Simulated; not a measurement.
# LuBH6 (built on the sites of a database entry of LaAlH6): a soft mode frozen in

Aim: this structure of LuBH6 (built on the sites of a database entry of LaAlH6) is to be tested for unstable modes, and one is followed downhill.

Main program and level: unnamed code; DFT PBEsol, scalar-relativistic, plane waves, PAW.

The structure was built from a prototype and need not be the compound's stable phase.

## Step 1: The structure

Symmetry: R-3m, No. 166, trigonal system. Conventional cell: a = 5.817 Å, b = 5.817 Å, c = 5.231 Å, α = 90.00°, β = 90.00°, γ = 120.00°. Nearest to Lu lie 12 H at 2.13 to 2.21 Å and 2 B at 2.62 Å. B has 6 H at 1.41 Å and 2 Lu at 2.62 Å nearest. Nearest to H lie 1 B at 1.41 Å and 7 H at 1.99 to 2.21 Å and 2 Lu at 2.13 to 2.21 Å. Farther neighbours are not listed.

## Step 2: Response at finite wavevector

The cell comes from relaxations at this level that are not shown. Stability and thermal properties need the whole zone. Linear response on a 2×2×2 q mesh gives force constants as far as a supercell of that size would.

Input file input.yaml:

```yaml
crystal:
  lattice:
    - [2.9086897087, 1.6793343249, 1.7438125415]
    - [-2.9086897087, 1.6793343249, 1.7438125415]
    - [0.0, -3.358664034, 1.7438169867]
  atoms:
    - { symbol: Lu, position: [0.5, 0.5, 0.5] }
    - { symbol: B, position: [0.0, 0.0, 0.0] }
    - { symbol: H, position: [0.9288845314, 0.2703625164, 0.2703625164] }
    - { symbol: H, position: [0.2703625164, 0.9288845314, 0.2703625164] }
    - { symbol: H, position: [0.2703625164, 0.2703625164, 0.9288845314] }
    - { symbol: H, position: [0.0711154686, 0.7296374836, 0.7296374836] }
    - { symbol: H, position: [0.7296374836, 0.0711154686, 0.7296374836] }
    - { symbol: H, position: [0.7296374836, 0.7296374836, 0.0711154686] }
kpoints:
  mp_grid: { grid: [10, 10, 10] }
hamiltonian:
  xc: pbesol
scf:
  occupations: { method: methfessel_paxton, width: 0.15 }
output:
  eigenvalues: true
phonons:
  method: dfpt
  qmesh: [2, 2, 2]
  temperatures: { t_max: 1000, t_step: 50 }
  qpath:
    path:
      - [[0.0, 0.0, 0.0], [0.5, 0.0, 0.0], [0.5, -0.5, 0.5], [0.34637803, -0.65362197, 0.34637803]]
      - [[0.34637803, 0.34637803, 0.34637803], [0.0, 0.0, 0.0], [0.5, -0.5, 0.0]]
    npoints: 10
```

On the command line:

```bash
$ dft run input.yaml --threads 8 --pin off --max-ram 14336MiB --backend cpu --events-out ev --progress --plain --runs-dir out
```

Numbers of over 12 decimals in the logs are rounded to 6 here.

What it wrote:

```text
Warning: phonons: the dynamical matrix that this run interpolates holds no multipole term above the dipole-dipole one, and a site of this crystal is no centre of inversion, so its interpolated transverse optical and acoustic branches and sound speeds can stay off near Gamma, and the density of states and the thermodynamics with them. What a run solves at a wave vector of phonons.qpoints, Gamma apart, where the deck admits one, is free of this, and under fd what a larger phonons.supercell samples
Engine: dft, aarch64-unknown-linux-gnu
Pseudopotentials: kind: paw
Pseudopotential: Lu, paw, valence charge 25, recommended cutoff 420 eV (normal), Lu.paw
Pseudopotential: B, paw, valence charge 3, recommended cutoff 420 eV (normal), B.paw
Pseudopotential: H, paw, valence charge 1, recommended cutoff 420 eV (normal), H.paw
Functional definition: PBEsol
  exchange = pbesol_x
  correlation = pbesol_c
Crystal: 8 atoms, lattice volume = 51.108 Å³
Basis set: ecut = 420 eV, 983 PW (Γ), exchange–correlation on 54×54×54 points (8 copies of the dense FFT grid, shifted against one another)
Bands: 25, of which v1, the nominal top of the filled ones, is band 17 counted from 1 (16 counted from 0)
Symmetry: 12 space group operations
k-points: 116 of 1000
Non-local potential: Lu, projectors of the file, l = 0: 3, l = 1: 2, l = 2: 2, l = 3: 3
Non-local potential: B, projectors of the file, l = 0: 2, l = 1: 2, l = 2: 1
Non-local potential: H, projectors of the file, l = 0: 2, l = 1: 1
PAW form: soft (Blöchl's): semilocal exchange-correlation on the pseudo side does not see the compensation charge
PAW frozen core: Lu, regenerated for the run's functional, and the local potential with it (the file was generated under x = pbe(κ = 0.804, μ = 0.219515), c = pbe(β = 0.066725))
PAW frozen core: B, regenerated for the run's functional, and the local potential with it (the file was generated under x = pbe(κ = 0.804, μ = 0.219515), c = pbe(β = 0.066725))
PAW one-centre angular grid: Lu, 590 points (default); XC on 64 Gauss nodes
PAW one-centre angular grid: B, 110 points (default); XC on 64 Gauss nodes
PAW one-centre angular grid: H, 110 points (default); XC on 64 Gauss nodes
Initial density: superposition of atomic densities (neutral atoms: chi_scale 0, normalization atom), corrected by the library's trained network
Initial wavefunctions: pseudopotential atomic-orbital guess
Functional: x = pbesol(κ = 0.804, μ = 0.123457), c = pbesol(β = 0.046)
SCF iter   1: F=—  HF=-14858.753332 eV  |F-HF|=—  |Δ(HF+E_count)|=         —  Δρ=6.83e-3  dr2=3.33e-2  ethr=1.77e-3  ⟨swp⟩=5.7  Hψ=15598  notcnv=0  defer=1
preconditioner: auto → none  [insulator: Δε(μ)=0.129 eV  Ē_g=14.616 eV  σ=0.150 eV  W_gap=0.51  n_scr=12 (ndim 8)  ℏωp=29.4 eV  f_vac=0.000  D(μ)=0.23/eV (n_scr^D=0)  ε∞_Penn≈5.0]
SCF iter   2: F=—  HF=-14858.744222 eV  |F-HF|=—  |Δ(HF+E_count)|=   9.11e-3  S|Δr|=    0.00e0  Δρ=2.61e-3  dr2=4.51e-3  ethr=9.79e-5  ⟨swp⟩=2.4  Hψ=6141  notcnv=0  defer=102
SCF iter   3: F=—  HF=-14858.742887 eV  |F-HF|=—  |Δ(HF+E_count)|=   1.34e-3  S|Δr|=    0.00e0  Δρ=1.62e-3  dr2=6.05e-4  ethr=1.33e-5  ⟨swp⟩=2.8  Hψ=5591  notcnv=0  defer=102
SCF iter   4: F=—  HF=-14858.742804 eV  |F-HF|=—  |Δ(HF+E_count)|=   8.30e-5  S|Δr|=    0.00e0  Δρ=5.61e-4  dr2=9.93e-5  ethr=1.78e-6  ⟨swp⟩=2.7  Hψ=5768  notcnv=0  defer=102
SCF iter   5: F=—  HF=-14858.742772 eV  |F-HF|=—  |Δ(HF+E_count)|=   3.26e-5  S|Δr|=    0.00e0  Δρ=1.44e-4  dr2=4.19e-6  ethr=2.92e-7  ⟨swp⟩=2.1  Hψ=4687  notcnv=0  defer=102
SCF iter   6: F=—  HF=-14858.742776 eV  |F-HF|=—  |Δ(HF+E_count)|=   4.03e-6  S|Δr|=    0.00e0  Δρ=2.49e-5  dr2=1.11e-7  ethr=1.23e-8  ⟨swp⟩=2.1  Hψ=4659  notcnv=0  defer=102
SCF iter   7: F=—  HF=-14858.742776 eV  |F-HF|=—  |Δ(HF+E_count)|=   4.44e-7  S|Δr|=    0.00e0  Δρ=3.67e-6  dr2=2.44e-9  ethr=3.28e-10  ⟨swp⟩=2.2  Hψ=4637  notcnv=0  defer=102
SCF iter   8: F=—  HF=-14858.742776 eV  |F-HF|=—  |Δ(HF+E_count)|=   1.07e-9  S|Δr|=    0.00e0  Δρ=8.55e-7  dr2=9.86e-11  ethr=7.17e-12  ⟨swp⟩=2.2  Hψ=4693  notcnv=0  defer=102
SCF iter   9: F=-14858.742776 eV  HF=-14858.742776 eV  |F-HF|=0.00e0  |Δ(HF+E_count)|=  5.46e-11  S|Δr|=    0.00e0  Δρ=4.30e-8  dr2=3.20e-13  ethr=1.00e-12  ⟨swp⟩=14.0  Hψ=21501  notcnv=0
SCF 1 converged in 9 iterations: F = -14858.742776 eV  dr2 = 3.20e-13
  greatest PAW one-centre occupation: 0.998 electrons in one spin orbital (limit 2), on the Lu atom at site 0 (counted from 0), in its partial waves of l = 0
Initial density: read from a saved state, or passed on in memory by an earlier SCF of this step, an earlier step, the calling program or the single point that the run made first
iter 1 solved again at ethr=3.24e-8 eV; its pass at ethr=3.10e-3 eV (dr2=1.10e-5 eV) is discarded
SCF iter   1: F=—  HF=-14858.742776 eV  |F-HF|=—  |Δ(HF+E_count)|=         —  Δρ=7.21e-7  dr2=1.29e-10  ethr=3.24e-8  ⟨swp⟩=5.0  Hψ=26967  notcnv=0
eigensolver tolerance schedule: the retry pair's looser diagonalisation over-reported the residual by 85085.01 of it (diagonalisation noise at 7.95 of the residual, at the tolerance the schedule requests for it); recorded, not acted on — ethr = c·dr2/N_el stays at c = 1.0e-1
preconditioner: auto → Kerker (q_TF=auto, 2.549 Å⁻¹)  [metal: Δε(μ)=0.024 eV  Ē_g=14.564 eV  σ=0.150 eV  W_gap=0.13  n_scr=12 (ndim 8)  ℏωp=29.4 eV  f_vac=0.000  D(μ)=0.23/eV (n_scr^D=0)]
SCF iter   2: F=—  HF=-14858.742776 eV  |F-HF|=—  |Δ(HF+E_count)|=   3.34e-9  S|Δr|=    0.00e0  Δρ=3.80e-7  dr2=3.85e-11  ethr=1.00e-12  ⟨swp⟩=4.7  Hψ=9374  notcnv=0
SCF iter   3: F=—  HF=-14858.742776 eV  |F-HF|=—  |Δ(HF+E_count)|=  2.00e-11  S|Δr|=    0.00e0  Δρ=2.21e-7  dr2=1.01e-11  ethr=1.00e-12  ⟨swp⟩=2.0  Hψ=3567  notcnv=0
SCF iter   4: F=-14858.742776 eV  HF=-14858.742776 eV  |F-HF|=5.46e-12  |Δ(HF+E_count)|=  1.82e-12  S|Δr|=    0.00e0  Δρ=1.66e-7  dr2=5.82e-12  ethr=1.00e-12  ⟨swp⟩=5.9  Hψ=11677  notcnv=0
SCF 2 converged in 4 iterations: F = -14858.742776 eV  dr2 = 5.82e-12
phonons: the bands overlap, so this run is a metal and interpolates without the dipole-dipole term. If the crystal is really an insulator or semiconductor, its LO-TO splitting is missing
NSCF: frozen V_eff on 116 k-points
WARN: eigensolver did not converge in 29 slots of this pass, the one above among them; of largest residual over every band (k=111): 1 band(s) unlocked (lowest unlocked band 24, counted from 0; max residual 1.10e-1 eV among the unlocked bands, 1.10e-1 eV over every band); of lowest unlocked band (k=1): band 24
NSCF: frozen V_eff on 504 k-points
DFPT response loops at q = (0, 0, 0) (fractional): preconditioner auto → Kerker (q_TF=auto, 2.549 Å⁻¹) (partly filled bands, converged f_vac=0.000); β = 1.00, the filter's whole step (`scf.mixing.beta` (0.50) is not read by the response loops under this deck's `scf.mixing.preconditioner`; to damp them name `kerker` or `kerker_dos`, under which they read `scf.mixing.beta`, and type it under 1.00, their step now; both keys bind the ground state too); Broyden in place of MSR1
NSCF: frozen V_eff on 1008 k-points
DFPT response loops at q = (0, 0, -0.5) (fractional): mixed as the last ones told, above
NSCF: frozen V_eff on 1008 k-points
DFPT response loops at q = (0, -0.5, -0.5) (fractional): mixed as the last ones told, above
NSCF: frozen V_eff on 1008 k-points
DFPT response loops at q = (-0.5, -0.5, -0.5) (fractional): mixed as the last ones told, above
SCF converged after 9 iterations
Stability not checked: this state was not tested for a lower state beside it, because cold or Methfessel-Paxton smearing, or corrected tetrahedra, fill the levels in a way that the test cannot read (fill_not_monotonic; see scf.lower_state_search)
Free energy (F): -14858.742776 eV
Harris-Foulkes:  -14858.742776 eV  (|F-HF|=0.00e0)
Internal energy: -14858.742798 eV  (E = F + TS)
E sigma→0 (E₀):  -14858.742782 eV
Entropy (-TS):   0.000022 eV (0.003 meV/atom)
Fermi energy:    9.971526 eV
Step filling:    the computed levels leave a gap of 0.0239 eV = 0.2 smearing widths at the electron count; against every level under it full and every level over it empty, smearing changes F+E_penalty+E_count by -0.121 meV and its σ→0 estimate by -0.126 meV
--- Per-component energies (eV) ---
  E_band       = -66.799793
  E_kinetic    = 553.966343
  E_local      = -7480.313625  (includes V_loc(G=0)·N_el)
  E_nonlocal   = 600.131060
  E_hartree    = 3142.098284
  E_xc         = -304.447713
  E_vxc        = -368.733966  (∫ρ·V_xc dr)
  E_paw        = -7332.987698  (= ΣΔE_a)
  E_vpaw       = 343.960958  (= ΣTr[D̂ρ^β])
  E_aug_tail   = -0.007174  (compensation charges beyond the density's cutoff)
  E_ewald      = -4038.389155
  E_core_change = 1.206879  (= ΣΔE_core)
  E_smearing   = 0.000022  (= −TS)
  E_closure    = -0.000000  (closes the sum)
  Σ components = -14858.742776   (vs F -14858.742776, Δ=0.00e0)
--- Band table (eV; the first three rows and the last of 116) ---
  k-point 0: bands = [... 13 lower, 5.9283, 5.9283, 6.6804, 6.6804, 9.4880, 13.0288, 13.0288, 15.3088, ... 4 higher]
  k-point 1: bands = [... 13 lower, 5.7086, 5.7500, 7.0576, 7.1686, 9.7689, 12.9698, 13.1970, 15.5215, ... 4 higher]
  k-point 2: bands = [... 13 lower, 5.4380, 5.5573, 7.7947, 7.8776, 10.4264, 12.8520, 13.6612, 15.4406, ... 4 higher]
  k-point 115: bands = [... 13 lower, 5.2750, 5.3255, 6.6535, 6.6535, 13.7723, 14.2020, 14.2020, 15.0963, ... 4 higher]
--- Phonons (Γ-DFPT): 6 representative perturbations + reference (Σ response iterations 21) ---
  ASR residual: 1.490e-5 → 0.000e0 eV/Å²; symmetrization residual: 1.480e-6 eV/Å²
  ASR residual per site (eV/Å²): 1.21e-5 1.49e-5 9.61e-6 9.61e-6 9.74e-6 9.61e-6 9.61e-6 9.74e-6
  Γ frequencies (cm⁻¹): -56.33 0.00 0.00 0.00 219.25 219.25 440.55 607.57 617.82 617.82 837.70 872.75 872.75 1178.23 1178.23 1193.16 1193.16 1209.59 1209.59 1348.04 1348.04 1381.37 1456.60 1827.43
--- Phonons (arbitrary-q DFPT): 4 irreducible q on the 2×2×2 mesh ---
  q = [0.0000, 0.0000, 0.0000] (star 1, of the zone-centre solve; hermiticity 1.22e-7, symmetrization 6.11e-8): -56.33 -0.00 0.00 0.00 219.25 219.25 440.55 607.57 617.82 617.82 837.70 872.75 872.75 1178.23 1178.23 1193.16 1193.16 1209.59 1209.59 1348.04 1348.04 1381.37 1456.60 1827.43
  q = [0.0000, 0.0000, -0.5000] (star 3, 12 solved perturbations in 4050 linear systems a pass and spin channel, the states on 504 of 1000 k-point pairs; hermiticity 3.74e-8, symmetrization 3.99e-13): 59.81 83.37 146.53 299.68 300.77 367.96 496.35 694.51 702.26 757.15 823.07 850.42 976.94 1080.68 1108.80 1163.19 1194.53 1260.90 1277.88 1299.37 1364.99 1431.21 1557.41 1776.81
  q = [0.0000, -0.5000, -0.5000] (star 3, 9 solved perturbations on 504 of 1000 k-point pairs; hermiticity 8.42e-8, symmetrization 3.34e-8): 15.15 80.78 85.54 292.59 399.15 464.82 503.57 676.13 723.20 790.23 849.89 870.82 929.92 1093.52 1174.40 1200.30 1214.39 1233.11 1258.66 1351.21 1365.40 1434.99 1503.23 1786.72
  q = [-0.5000, -0.5000, -0.5000] (star 1, 6 solved perturbations in 2136 linear systems a pass and spin channel, the states on 504 of 1000 k-point pairs; hermiticity 8.45e-8, symmetrization 4.22e-8): 93.84 93.84 145.67 387.37 387.37 510.93 576.54 650.80 650.80 765.35 837.41 837.41 872.54 1148.38 1148.38 1245.88 1245.88 1269.80 1269.80 1298.40 1363.39 1363.39 1553.26 1790.76
  sum rule: each row above includes the acoustic sum rule's correction from the zone centre's row sums; it moved no ω² by more than (1.62 cm⁻¹)²
  mesh force constants: q→R imaginary residual 3.90e-17; ASR residual 1.490e-5 → 0.000e0 eV/Å²; symmetrization residual 7.994e-15 eV/Å²
  interpolated dispersion: 52 rows × 24 modes
  density of states and harmonic sums: on the 18×18×18 q-mesh, interpolated from the force constants of a 2×2×2 supercell (no non-analytic term)
  largest difference from the sums on the solved wave vectors: F 4.76e-2 eV, S 8.95e-5 and C_V 4.18e-5 eV/K
  zero-point energy: 1.309858 eV/cell   skipped modes (ω ≤ 0): 14, of them read as no rigid motion or as one in doubt: 11 (1.355e-2 modes/cell left out, lowest -56.33 cm⁻¹)   left out of the sums: 5.86e-4 of the cell's modes: C_V's classical limit lies that fraction below 3 k_B per atom; for a crystal, a wire or a layer, F and S can be off by more, and a phonons.interpolated_qmesh denser along its periods is the remedy for the sampling
```

It took 4.5 min on 8 threads of Arm Neoverse V1, shared host; peak memory 1.8 GiB.

Numbers from this step:

```yaml
volume_per_atom: 6.388 Å³
gap_on_the_k_mesh: 0 eV
sum_rule_residual_before_enforcement: 1.49e-5 eV/Å²
lowest_frequency_on_the_path: -56.33 cm⁻¹
point_group: -3m
highest_frequency_on_the_path_or_at_a_solved_wavevector: 1840 cm⁻¹
highest_optical_mode_at_the_zone_centre_no_lo_to_term: 1827 cm⁻¹
lowest_optical_zone_centre_mode: -56.33 cm⁻¹
lowest_mode_on_the_q_mesh_acoustic_modes_at_gamma_apart: -56.33 cm⁻¹
```

Frequencies (cm⁻¹) solved at each irreducible wavevector; negative means imaginary. Frequencies by wavevector, by row:

| q in reciprocal lattice units | star | mode 1 | mode 2 | mode 3 | mode 4 | mode 22 | mode 23 | mode 24 |
| --- | --- | --- | --- | --- | --- | --- | --- | --- |
| 0 0 0 | 1 | -56.3 | 0 | 0 | 0 | 1381 | 1457 | 1827 |
| 0 0 -0.5 | 3 | 59.8 | 83.4 | 146.5 | 299.7 | 1431 | 1557 | 1777 |
| 0 -0.5 -0.5 | 3 | 15.2 | 80.8 | 85.5 | 292.6 | 1435 | 1503 | 1787 |
| -0.5 -0.5 -0.5 | 1 | 93.8 | 93.8 | 145.7 | 387.4 | 1363 | 1553 | 1791 |

Interpolated from a 2×2×2 q mesh, rough between the solved points. Phonon branches along the path, in cm⁻¹:

| point | branch 1 | branch 2 | branch 3 | branch 4 | branch 21 | branch 22 | branch 23 | branch 24 |
| --- | --- | --- | --- | --- | --- | --- | --- | --- |
| Γ | -56 | 0 | 0 | 0 | 1348 | 1381 | 1457 | 1827 |
| halfway | 43 | 64 | 111 | 210 | 1354 | 1376 | 1504 | 1813 |
| L | 60 | 83 | 146 | 300 | 1365 | 1431 | 1557 | 1777 |
| halfway | 67 | 87 | 144 | 361 | 1401 | 1416 | 1536 | 1751 |
| T | 94 | 94 | 146 | 387 | 1363 | 1363 | 1553 | 1791 |
| halfway | 93 | 93 | 121 | 361 | 1375 | 1375 | 1544 | 1812 |
| P0 | 73 | 88 | 88 | 339 | 1388 | 1388 | 1532 | 1839 |
| jump to P2 | 73 | 88 | 88 | 339 | 1388 | 1388 | 1532 | 1839 |
| halfway | 70 | 70 | 138 | 303 | 1376 | 1376 | 1527 | 1806 |
| Γ | -56 | 0 | 0 | 0 | 1348 | 1381 | 1457 | 1827 |
| halfway | 39 | 65 | 82 | 247 | 1371 | 1396 | 1495 | 1815 |
| F | 15 | 81 | 86 | 293 | 1365 | 1435 | 1503 | 1787 |

Symmetry leaves 4 wavevectors to solve. The lowest mode among them, the acoustic zeros apart, lies at Γ and is imaginary, 56.3i cm⁻¹, so the energy falls along it.

(Part 1 of 2 ends here.)

[Logs are printed without paths, hosts, clocks, repeated set-up lines and the standing remarks that a program may print on its own settings, such as how far it seeks lower states.]

[Hosts, paths, dates, database ids (printed as entryN), source tags and the programs' standing remarks are cut or masked in the printed files.]
